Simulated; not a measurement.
**Is VZnIn in the AlB2 type a stable metal?**

Question: is the lattice of VZnIn in the AlB2 type stable, and if so, what are its coupling constant and resistivity?

Program: an electronic-structure code. Level of theory: DFT PBE, scalar-relativistic, plane waves, PAW; PAW set soft_1. Results are calculated unless marked as measured.

The structure was built from a prototype and need not be the compound's stable phase.

## 1. The starting structure

It takes space group P-6m2 (No. 187, hexagonal). Conventional cell: a = 3.925 Å, b = 3.925 Å, c = 4.122 Å, α = 90.00°, β = 90.00°, γ = 120.00°. Nearest to V lie 6 In at 3.06 Å and 6 Zn at 3.06 Å. In has 3 Zn at 2.27 Å and 6 V at 3.06 Å nearest. Nearest to Zn lie 3 In at 2.27 Å and 6 V at 3.06 Å. Farther neighbours are not listed.

## 2. Rough relaxation

Large forces or a large pressure at the start call for a first relaxation with loose thresholds.

input.yaml

```yaml
crystal:
  lattice:
    - [3.92532, 0.0, 0.0]
    - [-1.96266, 3.39943, 0.0]
    - [0.0, 0.0, 4.12159]
  atoms:
    - { symbol: V, position: [0.0, 0.0, 0.0] }
    - { symbol: In, position: [0.33333333, 0.66666667, 0.5] }
    - { symbol: Zn, position: [0.66666667, 0.33333333, 0.5] }
kpoints:
  mp_grid: { grid: [6, 6, 6] }
hamiltonian:
  xc: pbe
  pseudopotentials: { kind: paw, paw: { folder: soft_1 } }
scf:
  occupations: { method: gaussian, width: 0.1 }
output:
  forces: true
  stress: true
  eigenvalues: true
relax:
  adjacent_minimum: "off"
  f_tol: 0.05
  max_steps: 80
  cell: { stress_tol: 0.5 }
```

Launch:

```sh
$ dft run input.yaml --threads 4 --pin off --max-ram 12288MiB --backend cpu --events-out ev --progress --plain --runs-dir out
```

Numbers of over 12 decimals in the logs are rounded to 6 here.

Output:

```text
The last accepted step is kept in <dir> (removed where the run ends without a failure and the disk answers)
Engine: dft, aarch64-unknown-linux-gnu
Pseudopotentials: kind: paw
Pseudopotential: V, paw, valence charge 13, recommended cutoff 420 eV (normal), soft_1/V.paw
Pseudopotential: In, paw, valence charge 13, recommended cutoff 420 eV (normal), soft_1/In.paw
Pseudopotential: Zn, paw, valence charge 12, recommended cutoff 420 eV (normal), soft_1/Zn.paw
Functional definition: PBE
  parameter kappa = 0.804
  parameter beta = 0.066725
  exchange = pbe_x(kappa = kappa, mu = beta*pi^2/3)
  correlation = pbe_c(beta = beta)
Crystal: 3 atoms, lattice volume = 54.998 Å³
Basis set: ecut = 420 eV, 1105 PW (Γ), exchange–correlation on 54×54×60 points (8 copies of the dense FFT grid, shifted against one another)
Bands: 23, of which v1, the nominal top of the filled ones, is band 19 counted from 1 (18 counted from 0)
Symmetry: 12 space group operations
Space group: P-6m2 (ITA 187), of the structure as read, at distance tolerance 3.8e-5 Å
k-points: 28 of 216 (time reversal used)
Non-local potential: V, projectors of the file, l = 0: 3, l = 1: 2, l = 2: 3, l = 3: 1
Non-local potential: In, projectors of the file, l = 0: 2, l = 1: 2, l = 2: 2, l = 3: 1
Non-local potential: Zn, projectors of the file, l = 0: 2, l = 1: 2, l = 2: 3, l = 3: 1
PAW form: soft (Blöchl's): semilocal exchange-correlation on the pseudo side does not see the compensation charge
PAW one-centre angular grid: V, 590 points (default); XC on 64 Gauss nodes
PAW one-centre angular grid: In, 590 points (default); XC on 64 Gauss nodes
PAW one-centre angular grid: Zn, 590 points (default); XC on 64 Gauss nodes
Initial density: superposition of atomic densities (chi_scale 0.1, normalization cell, long waves kept (reshape's long-wave potential 0.00 eV rms))
Initial wavefunctions: pseudopotential atomic-orbital guess
Functional: x = pbe(κ = 0.804, μ = 0.219515), c = pbe(β = 0.066725)
SCF iter   1: F=—  HF=-11826.603963 eV  |F-HF|=—  |Δ(HF+E_count)|=         —  Δρ=6.08e-2  dr2=2.49e0  ethr=3.10e-3  ⟨swp⟩=5.9  Hψ=3138  notcnv=0
preconditioner: auto → Kerker (q_TF=auto, 2.565 Å⁻¹)  [metal: Δε(μ)=0.023 eV  Ē_g=8.666 eV  σ=0.100 eV  W_gap=0.13  n_scr=20 (ndim 8)  ℏωp=27.4 eV  f_vac=0.000  D(μ)=3.33/eV (n_scr^D=28)]
SCF iter   2: F=—  HF=-11826.238967 eV  |F-HF|=—  |Δ(HF+E_count)|=   3.65e-1  Δρ=2.23e-2  dr2=3.27e-1  ethr=3.10e-3  ⟨swp⟩=2.0  Hψ=1248  notcnv=0
SCF iter   3: F=—  HF=-11826.195406 eV  |F-HF|=—  |Δ(HF+E_count)|=   4.36e-2  Δρ=1.27e-2  dr2=1.00e-1  ethr=8.59e-4  ⟨swp⟩=2.0  Hψ=1247  notcnv=0
SCF iter   4: F=—  HF=-11826.180619 eV  |F-HF|=—  |Δ(HF+E_count)|=   1.48e-2  Δρ=5.38e-3  dr2=8.10e-3  ethr=2.63e-4  ⟨swp⟩=2.0  Hψ=1035  notcnv=0
SCF iter   5: F=—  HF=-11826.182729 eV  |F-HF|=—  |Δ(HF+E_count)|=   2.11e-3  Δρ=2.18e-3  dr2=2.10e-3  ethr=2.13e-5  ⟨swp⟩=2.0  Hψ=1122  notcnv=0
SCF iter   6: F=—  HF=-11826.182369 eV  |F-HF|=—  |Δ(HF+E_count)|=   3.61e-4  Δρ=4.78e-4  dr2=9.82e-5  ethr=5.52e-6  ⟨swp⟩=2.0  Hψ=909  notcnv=0
SCF iter   7: F=—  HF=-11826.182384 eV  |F-HF|=—  |Δ(HF+E_count)|=   1.52e-5  Δρ=1.53e-4  dr2=9.76e-6  ethr=2.59e-7  ⟨swp⟩=2.1  Hψ=1080  notcnv=0
SCF iter   8: F=—  HF=-11826.182383 eV  |F-HF|=—  |Δ(HF+E_count)|=   7.26e-7  Δρ=3.67e-5  dr2=8.73e-7  ethr=2.57e-8  ⟨swp⟩=2.0  Hψ=1058  notcnv=0
SCF iter   9: F=-11826.182383 eV  HF=-11826.182383 eV  |F-HF|=4.06e-8  |Δ(HF+E_count)|=   1.76e-7  Δρ=1.35e-5  dr2=7.86e-8  ethr=2.63e-10  ⟨swp⟩=3.9  Hψ=3010  notcnv=0
SCF 1 converged in 9 iterations: F = -11826.182383 eV  dr2 = 7.86e-8
  greatest PAW one-centre occupation: 0.999 electrons in one spin orbital (limit 2), on the V atom at site 0 (counted from 0), in its partial waves of l = 0
relax step   1: F+E_penalty+E_count = -11826.18238300 eV  Δ(F+E_penalty+E_count) = +0.000e0 eV  max|allowed force component| = 2.991e-16 eV/Å  Δτ_max = 0.0000 Å  P = +10.273 GPa  Ω = 54.998 Å³  (9 SCF iters, dr2 threshold 1.00e-7 eV, accepted)
Crystal: 3 atoms, lattice volume = 56.056 Å³
Basis set: ecut = 420 eV, 1117 PW (Γ), exchange–correlation on 54×54×60 points (8 copies of the dense FFT grid, shifted against one another)
Initial density: handed on by an earlier stage of this run
Initial wavefunctions: those handed on with the density
iter 1 solved again at ethr=5.33e-5 eV; its pass at ethr=3.10e-3 eV (dr2=2.03e-2 eV) is discarded
SCF iter   1: F=—  HF=-11826.949361 eV  |F-HF|=—  |Δ(HF+E_count)|=         —  Δρ=6.46e-3  dr2=2.06e-2  ethr=5.33e-5  ⟨swp⟩=1.5  Hψ=3986  notcnv=0
preconditioner: auto → Kerker (q_TF=auto, 2.557 Å⁻¹)  [metal: Δε(μ)=0.024 eV  Ē_g=9.578 eV  σ=0.100 eV  W_gap=0.14  n_scr=20 (ndim 8)  ℏωp=27.2 eV  f_vac=0.000  D(μ)=2.87/eV (n_scr^D=20)]
SCF iter   2: F=—  HF=-11826.947280 eV  |F-HF|=—  |Δ(HF+E_count)|=   2.08e-3  Δρ=2.70e-3  dr2=5.00e-3  ethr=5.33e-5  ⟨swp⟩=1.4  Hψ=657  notcnv=0
SCF iter   3: F=—  HF=-11826.947070 eV  |F-HF|=—  |Δ(HF+E_count)|=   2.10e-4  Δρ=9.23e-4  dr2=5.50e-4  ethr=1.32e-5  ⟨swp⟩=2.9  Hψ=927  notcnv=0
SCF iter   4: F=—  HF=-11826.946998 eV  |F-HF|=—  |Δ(HF+E_count)|=   7.22e-5  Δρ=6.09e-4  dr2=1.87e-4  ethr=1.45e-6  ⟨swp⟩=2.0  Hψ=905  notcnv=0
SCF iter   5: F=—  HF=-11826.946938 eV  |F-HF|=—  |Δ(HF+E_count)|=   5.94e-5  Δρ=1.84e-4  dr2=1.78e-5  ethr=4.91e-7  ⟨swp⟩=2.0  Hψ=879  notcnv=0
SCF iter   6: F=—  HF=-11826.946938 eV  |F-HF|=—  |Δ(HF+E_count)|=   9.04e-7  Δρ=7.58e-5  dr2=2.81e-6  ethr=4.69e-8  ⟨swp⟩=2.0  Hψ=905  notcnv=0
SCF iter   7: F=—  HF=-11826.946938 eV  |F-HF|=—  |Δ(HF+E_count)|=   3.08e-8  Δρ=2.52e-5  dr2=3.83e-7  ethr=7.38e-9  ⟨swp⟩=2.8  Hψ=1139  notcnv=0
SCF iter   8: F=-11826.946937 eV  HF=-11826.946937 eV  |F-HF|=5.91e-9  |Δ(HF+E_count)|=   6.30e-8  Δρ=8.89e-6  dr2=4.31e-8  ethr=7.89e-10  ⟨swp⟩=5.5  Hψ=2813  notcnv=0
SCF 2 converged in 8 iterations: F = -11826.946937 eV  dr2 = 4.31e-8
relax step   2: F+E_penalty+E_count = -11826.94693746 eV  Δ(F+E_penalty+E_count) = -7.646e-1 eV  max|allowed force component| = 4.934e-17 eV/Å  Δτ_max = 0.0000 Å  P = +3.271 GPa  Ω = 56.056 Å³  energy of the carried Pulay correction = -3.491e-4 eV  (8 SCF iters, dr2 threshold 3.00e-7 eV, accepted)
Crystal: 3 atoms, lattice volume = 55.314 Å³
Basis set: ecut = 420 eV, 1069 PW (Γ), exchange–correlation on 54×54×60 points (8 copies of the dense FFT grid, shifted against one another)
iter 1 solved again at ethr=8.17e-5 eV; its pass at ethr=3.10e-3 eV (dr2=3.11e-2 eV) is discarded
SCF iter   1: F=—  HF=-11827.401507 eV  |F-HF|=—  |Δ(HF+E_count)|=         —  Δρ=7.07e-3  dr2=3.11e-2  ethr=8.17e-5  ⟨swp⟩=1.2  Hψ=4156  notcnv=0
[...]
SCF iter   7: F=—  HF=-11827.395952 eV  |F-HF|=—  |Δ(HF+E_count)|=   4.82e-7  Δρ=2.14e-5  dr2=3.03e-7  ethr=7.85e-9  ⟨swp⟩=2.1  Hψ=1086  notcnv=0
SCF iter   8: F=-11827.395952 eV  HF=-11827.395952 eV  |F-HF|=5.02e-8  |Δ(HF+E_count)|=   4.08e-8  Δρ=8.38e-6  dr2=4.02e-8  ethr=7.89e-10  ⟨swp⟩=6.4  Hψ=2884  notcnv=0
SCF 3 converged in 8 iterations: F = -11827.395952 eV  dr2 = 4.02e-8
relax step   3: F+E_penalty+E_count = -11827.39595151 eV  Δ(F+E_penalty+E_count) = -4.490e-1 eV  max|allowed force component| = 1.500e-16 eV/Å  Δτ_max = 0.0000 Å  P = +1.075 GPa  Ω = 55.314 Å³  energy of the carried Pulay correction = -1.063e-5 eV  (8 SCF iters, dr2 threshold 3.00e-7 eV, accepted)
[... from here on, the SCF cycles and remarks between the steps are left out ...]
relax step   4: F+E_penalty+E_count = -11827.74113366 eV  Δ(F+E_penalty+E_count) = -3.452e-1 eV  max|allowed force component| = 5.570e-17 eV/Å  Δτ_max = 0.0000 Å  P = +0.373 GPa  Ω = 54.037 Å³  energy of the carried Pulay correction = +5.398e-4 eV  (8 SCF iters, dr2 threshold 3.00e-7 eV, accepted)
relax step   5: F+E_penalty+E_count = -11828.03339763 eV  Δ(F+E_penalty+E_count) = -2.923e-1 eV  max|allowed force component| = 6.698e-17 eV/Å  Δτ_max = 0.0000 Å  P = +0.528 GPa  Ω = 52.532 Å³  energy of the carried Pulay correction = +1.194e-3 eV  (8 SCF iters, dr2 threshold 3.00e-7 eV, accepted)
relax step   6: F+E_penalty+E_count = -11828.29640388 eV  Δ(F+E_penalty+E_count) = -2.630e-1 eV  max|allowed force component| = 2.059e-16 eV/Å  Δτ_max = 0.0000 Å  P = +0.710 GPa  Ω = 51.161 Å³  energy of the carried Pulay correction = +1.811e-3 eV  (6 SCF iters, dr2 threshold 3.00e-7 eV, accepted)
relax step   7: F+E_penalty+E_count = -11828.44877256 eV  Δ(F+E_penalty+E_count) = -1.524e-1 eV  max|allowed force component| = 9.753e-17 eV/Å  Δτ_max = 0.0000 Å  P = +2.006 GPa  Ω = 49.670 Å³  energy of the carried Pulay correction = +2.493e-3 eV  (6 SCF iters, dr2 threshold 3.00e-7 eV, accepted)
relax step   8: F+E_penalty+E_count = -11828.46261361 eV  Δ(F+E_penalty+E_count) = -1.384e-2 eV  max|allowed force component| = 1.820e-16 eV/Å  Δτ_max = 0.0000 Å  P = -0.386 GPa  Ω = 50.487 Å³  energy of the carried Pulay correction = +2.162e-3 eV  (6 SCF iters, dr2 threshold 3.00e-7 eV, accepted)
relax step   9: F+E_penalty+E_count = -11828.46343717 eV  Δ(F+E_penalty+E_count) = -8.236e-4 eV  max|allowed force component| = 7.093e-17 eV/Å  Δτ_max = 0.0000 Å  P = +0.021 GPa  Ω = 50.345 Å³  energy of the carried Pulay correction = +2.219e-3 eV  (6 SCF iters, dr2 threshold 3.00e-7 eV, accepted)
relax step  10: F+E_penalty+E_count = -11828.48090409 eV  Δ(F+E_penalty+E_count) = -1.747e-2 eV  max|allowed force component| = 7.055e-17 eV/Å  Δτ_max = 0.0000 Å  P = +0.686 GPa  Ω = 50.345 Å³  stress off target by 1.05e0 GPa  SCF on the basis re-selected at this cell (its energy is not comparable with the rows above)  (7 SCF iters)
relax step  11: F+E_penalty+E_count = -11828.48213234 eV  Δ(F+E_penalty+E_count) = -1.228e-3 eV  max|allowed force component| = 1.072e-16 eV/Å  Δτ_max = 0.0000 Å  P = +0.067 GPa  Ω = 50.621 Å³  energy of the carried Pulay correction = -1.467e-4 eV  (6 SCF iters, dr2 threshold 3.00e-7 eV, accepted)
iter 1 solved again at ethr=4.09e-7 eV; its pass at ethr=3.10e-3 eV (dr2=1.56e-4 eV) is discarded
SCF iter   1: F=—  HF=-11828.482190 eV  |F-HF|=—  |Δ(HF+E_count)|=         —  Δρ=2.33e-4  dr2=6.02e-7  ethr=4.09e-7  ⟨swp⟩=2.9  Hψ=4460  notcnv=0
preconditioner: auto → none  [metal: Δε(μ)=0.042 eV  Ē_g=9.886 eV  σ=0.100 eV  W_gap=0.23  n_scr=8 (ndim 8)  ℏωp=28.6 eV  f_vac=0.000  D(μ)=5.64/eV (n_scr^D=70)]
SCF iter   2: F=—  HF=-11828.482277 eV  |F-HF|=—  |Δ(HF+E_count)|=   8.72e-5  Δρ=1.18e-4  dr2=2.08e-7  ethr=1.58e-9  ⟨swp⟩=2.1  Hψ=964  notcnv=0
SCF iter   3: F=—  HF=-11828.482298 eV  |F-HF|=—  |Δ(HF+E_count)|=   2.14e-5  Δρ=2.20e-5  dr2=1.19e-7  ethr=5.46e-10  ⟨swp⟩=2.0  Hψ=889  notcnv=0
iter 4 did not close the SCF: its close was put off for the readings that it lacked (scf_convergence_deferred on its scf_iter line)
SCF iter   4: F=-11828.482298 eV  HF=-11828.482298 eV  |F-HF|=7.26e-9  |Δ(HF+E_count)|=   1.21e-7  Δρ=2.24e-6  dr2=1.61e-10  ethr=3.12e-10  ⟨swp⟩=2.0  Hψ=850  notcnv=0
iter 5 did not close the SCF: its close was put off for the readings that it lacked (scf_convergence_deferred on its scf_iter line)
SCF iter   5: F=-11828.482298 eV  HF=-11828.482298 eV  |F-HF|=2.58e-10  |Δ(HF+E_count)|=   6.97e-9  Δρ=4.55e-7  dr2=2.42e-11  ethr=1.00e-12  ⟨swp⟩=2.0  Hψ=1091  notcnv=0
SCF iter   6: F=-11828.482298 eV  HF=-11828.482298 eV  |F-HF|=1.82e-12  |Δ(HF+E_count)|=  2.49e-10  Δρ=7.26e-8  dr2=2.80e-12  ethr=1.00e-12  ⟨swp⟩=1.9  Hψ=1462  notcnv=0
SCF 12 converged in 6 iterations: F = -11828.482298 eV  dr2 = 2.80e-12
relax step  12: F+E_penalty+E_count = -11828.48229831 eV  Δ(F+E_penalty+E_count) = -1.660e-4 eV  max|allowed force component| = 1.072e-16 eV/Å  Δτ_max = 0.0000 Å  P = +0.066 GPa  Ω = 50.621 Å³  stress off target by 1.11e-1 GPa  SCF on the basis re-selected at this cell (its energy is not comparable with the rows above)  (6 SCF iters)
basis re-selected at this cell: Δ(F+E_penalty+E_count) = -1.660e-4 eV, ΔP = -0.000 GPa vs the last step (what re-selecting the basis moved, of the pressure what is left beyond the Pulay correction that the steps carried, after the strain that the cell walked since its last selection, with what the two solves' SCF thresholds leave and, on support functions, any second-order correction that the steps lacked; it is no m [...]
SCF converged after 6 iterations
Free energy (F): -11828.482298 eV
Harris-Foulkes:  -11828.482298 eV  (|F-HF|=1.82e-12)
Internal energy: -11828.454086 eV  (E = F + TS)
E sigma→0 (E₀):  -11828.468192 eV
Entropy (-TS):   -0.028212 eV (-9.404 meV/atom)
Fermi energy:    13.395193 eV
--- Per-component energies (eV) ---
  E_band       = -98.416470
  E_kinetic    = 663.210420
  E_local      = -3712.446339  (includes V_loc(G=0)·N_el)
  E_nonlocal   = 1225.830017
  E_hartree    = 1459.958915
  E_xc         = -336.696720
  E_vxc        = -286.435637  (∫ρ·V_xc dr)
  E_paw        = -7231.727260  (= ΣΔE_a)
  E_vpaw       = -908.493670  (= ΣTr[D̂ρ^β])
  E_aug_tail   = 0.000876  (compensation charges beyond the density's cutoff)
  E_ewald      = -3896.583993
  E_smearing   = -0.028212  (= −TS)
  E_closure    = 0.000000  (closes the sum)
  Σ components = -11828.482298   (vs F -11828.482298, Δ=0.00e0)
--- Forces (eV/Å), atoms counted from 1 ---
  atom   1  V      0.00000000    -0.00000000     0.00000000
  atom   2  In    -0.00000000     0.00000000    -0.00000000
  atom   3  Zn     0.00000000    -0.00000000     0.00000000
  max |Σ_I F_I| component: 3.93e-17 eV/Å
--- Stress (GPa, compression-positive) ---
        0.110814       0.000000       0.000000
        0.000000       0.110814       0.000000
        0.000000       0.000000      -0.022263
  P = ⅓ Tr σ = 0.0665 GPa (0.665 kbar)
--- Band table (eV; the first three rows and the last of 28) ---
  k-point 0: bands = [... 15 lower, 11.1616, 11.1616, 12.1946, 13.9272, 14.5811, 14.5811, 15.5109, 15.5109]
  k-point 1: bands = [... 15 lower, 11.6448, 11.6448, 12.5778, 13.6845, 13.6845, 14.2936, 16.7295, 16.7295]
  k-point 2: bands = [... 15 lower, 11.7552, 12.7462, 12.7462, 12.8976, 12.8976, 15.4025, 15.6490, 16.7755]
  k-point 27: bands = [... 15 lower, 9.9266, 11.0013, 11.9627, 12.1488, 14.0278, 14.5590, 14.6605, 15.1340]
--- Relaxed structure (10 steps of the walk, 10 accepted, 2 SCFs on fresh bases) ---
  F+E_penalty+E_count = -11828.48229831 eV   max|allowed force component| = 1.072e-16 eV/Å   (the final SCF, on the basis selected at the relaxed cell)
  cell:  # Å, volume = 50.6208 Å³
    - [4.505256, 0, 1.115290843565618e-17]
    - [-2.252628, 3.901666, -5.57645421782809e-18]
    - [1.1710559776175005e-17, 0, 2.879783]
  atoms:
    - { symbol: V, position: [0, 0, 0] }
    - { symbol: In, position: [0.333333, 0.666667, 0.500000] }
    - { symbol: Zn, position: [0.666667, 0.333333, 0.500000] }
```

Elapsed: 17 s, on 4 threads of Arm Neoverse V1, shared host; peak memory 0.41 GiB; 62 s of CPU time.

This run has no spin polarisation, although V can carry a moment.

The steps of the relaxation:

| step | energy less that of the first step (eV) | largest force component (eV/Å) | pressure (GPa) | volume (Å³) |
| --- | --- | --- | --- | --- |
| 1 | 0.0000 | 0.0000 | 10.27 | 55.00 |
| 2 | -0.7646 | 0.0000 | 3.27 | 56.06 |
| 3 | -1.2136 | 0.0000 | 1.08 | 55.31 |
| 4 | -1.5588 | 0.0000 | 0.37 | 54.04 |
| 5 | -1.8510 | 0.0000 | 0.53 | 52.53 |
| 6 | -2.1140 | 0.0000 | 0.71 | 51.16 |
| 7 | -2.2664 | 0.0000 | 2.01 | 49.67 |
| 8 | -2.2802 | 0.0000 | -0.39 | 50.49 |
| 9 | -2.2811 | 0.0000 | 0.02 | 50.34 |
| 10* | -2.2985 | 0.0000 | 0.69 | 50.34 |
| 11 | -2.2997 | 0.0000 | 0.07 | 50.62 |
| 12* | -2.2999 | 0.0000 | 0.07 | 50.62 |

Relaxation steps marked * repeat the geometry before them on a plane-wave basis chosen anew for their cell, so energy and pressure can jump there.

Forces are held to the 12 operations that the run works with; a distortion that breaks them can't arise in this run.

| cell as run | before | after | change |
| --- | --- | --- | --- |
| a (Å) | 3.925 | 4.505 | +14.8 % |
| b (Å) | 3.925 | 4.505 | +14.8 % |
| c (Å) | 4.122 | 2.880 | -30.1 % |
| volume (Å³/atom) | 18.33 | 16.87 | -8.0 % |

Final coordinates:

```xyz
3
Lattice="4.5053 0.0000 0.0000 -2.2526 3.9017 0.0000 0.0000 0.0000 2.8798" Properties=species:S:1:pos:R:3 pbc="T T T"
V     0.0000    0.0000    0.0000
In    0.0000    2.6011    1.4399
Zn    2.2526    1.3006    1.4399
```

Numbers from this step:

| Item | Value |
| --- | --- |
| pressure | 0.06646 GPa |
| volume per atom | 16.87 Å³/atom |
| metallic on mesh | yes |
| gap on the k-mesh | 0 eV |

The largest force is now zero by symmetry and the largest stress component 0.11 GPa.

## 3. Relaxation

The structure is brought to rest under this functional.

input.yaml, the sections that differ from step 2:

```yaml
crystal:
  lattice:
    - [4.5052558576, 0.0, 0.0]
    - [-2.2526279288, 3.9016660232, 0.0]
    - [0.0, 0.0, 2.8797828869]
  atoms:
    - { symbol: V, position: [0.0, 0.0, 0.0] }
    - { symbol: In, position: [0.3333333333, 0.6666666667, 0.5] }
    - { symbol: Zn, position: [0.6666666667, 0.3333333333, 0.5] }
kpoints:
  mp_grid: { grid: [9, 9, 10] }
relax:
  adjacent_minimum: "off"
  f_tol: 0.005
  max_steps: 80
  cell: { stress_tol: 0.05 }
# hamiltonian, scf, output: as in step 2
```

Output:

```text
[the first part of the log is left out]
  E_vxc        = -286.404936  (∫ρ·V_xc dr)
  E_paw        = -7231.731593  (= ΣΔE_a)
  E_vpaw       = -908.498977  (= ΣTr[D̂ρ^β])
  E_aug_tail   = 0.000882  (compensation charges beyond the density's cutoff)
  E_ewald      = -3895.130249
  E_smearing   = -0.026647  (= −TS)
  E_closure    = 0.000000  (closes the sum)
  Σ components = -11828.483578   (vs F -11828.483578, Δ=0.00e0)
[...]
--- Stress (GPa, compression-positive) ---
       -0.000719      -0.000000       0.000000
       -0.000000      -0.000719       0.000000
       -0.000000       0.000000       0.000088
  P = ⅓ Tr σ = -0.0004 GPa (-0.004 kbar)
--- Band table (eV; the first three rows and the last of 72) ---
[...]
--- Relaxed structure (3 steps of the walk, 3 accepted, 1 SCFs on fresh bases) ---
[...]
cell:  # Å, volume = 50.6757 Å³
    - [4.506062, 0, 0.0]
    - [-2.253031, 3.902364, 0.0]
    - [0.0, 0.0, 2.881874]
  atoms:
    - { symbol: V, position: [0, 0, 0.0] }
    - { symbol: In, position: [0.333333, 0.666667, 0.500000] }
    - { symbol: Zn, position: [0.666667, 0.333333, 0.500000] }
```

Elapsed: 12 s, on 4 threads; peak memory 0.48 GiB; 46 s of CPU time.

Little changed from the start: no atom moved by 0.005 Å and no cell edge by 0.1 %.

Numbers from this step:

| Item | Value |
| --- | --- |
| pressure | -4.50e-4 GPa |
| volume per atom | 16.89 Å³/atom |

The largest force is now zero by symmetry and the largest stress component 7.2e-4 GPa.

[end of part 1 of 3]

[Logs are printed without paths, hosts, clocks, repeated set-up lines and the standing remarks that a program may print on its own settings, such as how far it seeks lower states.]

[Hosts, paths, dates, database ids (printed as entryN), source tags and the programs' standing remarks are cut or masked in the printed files.]
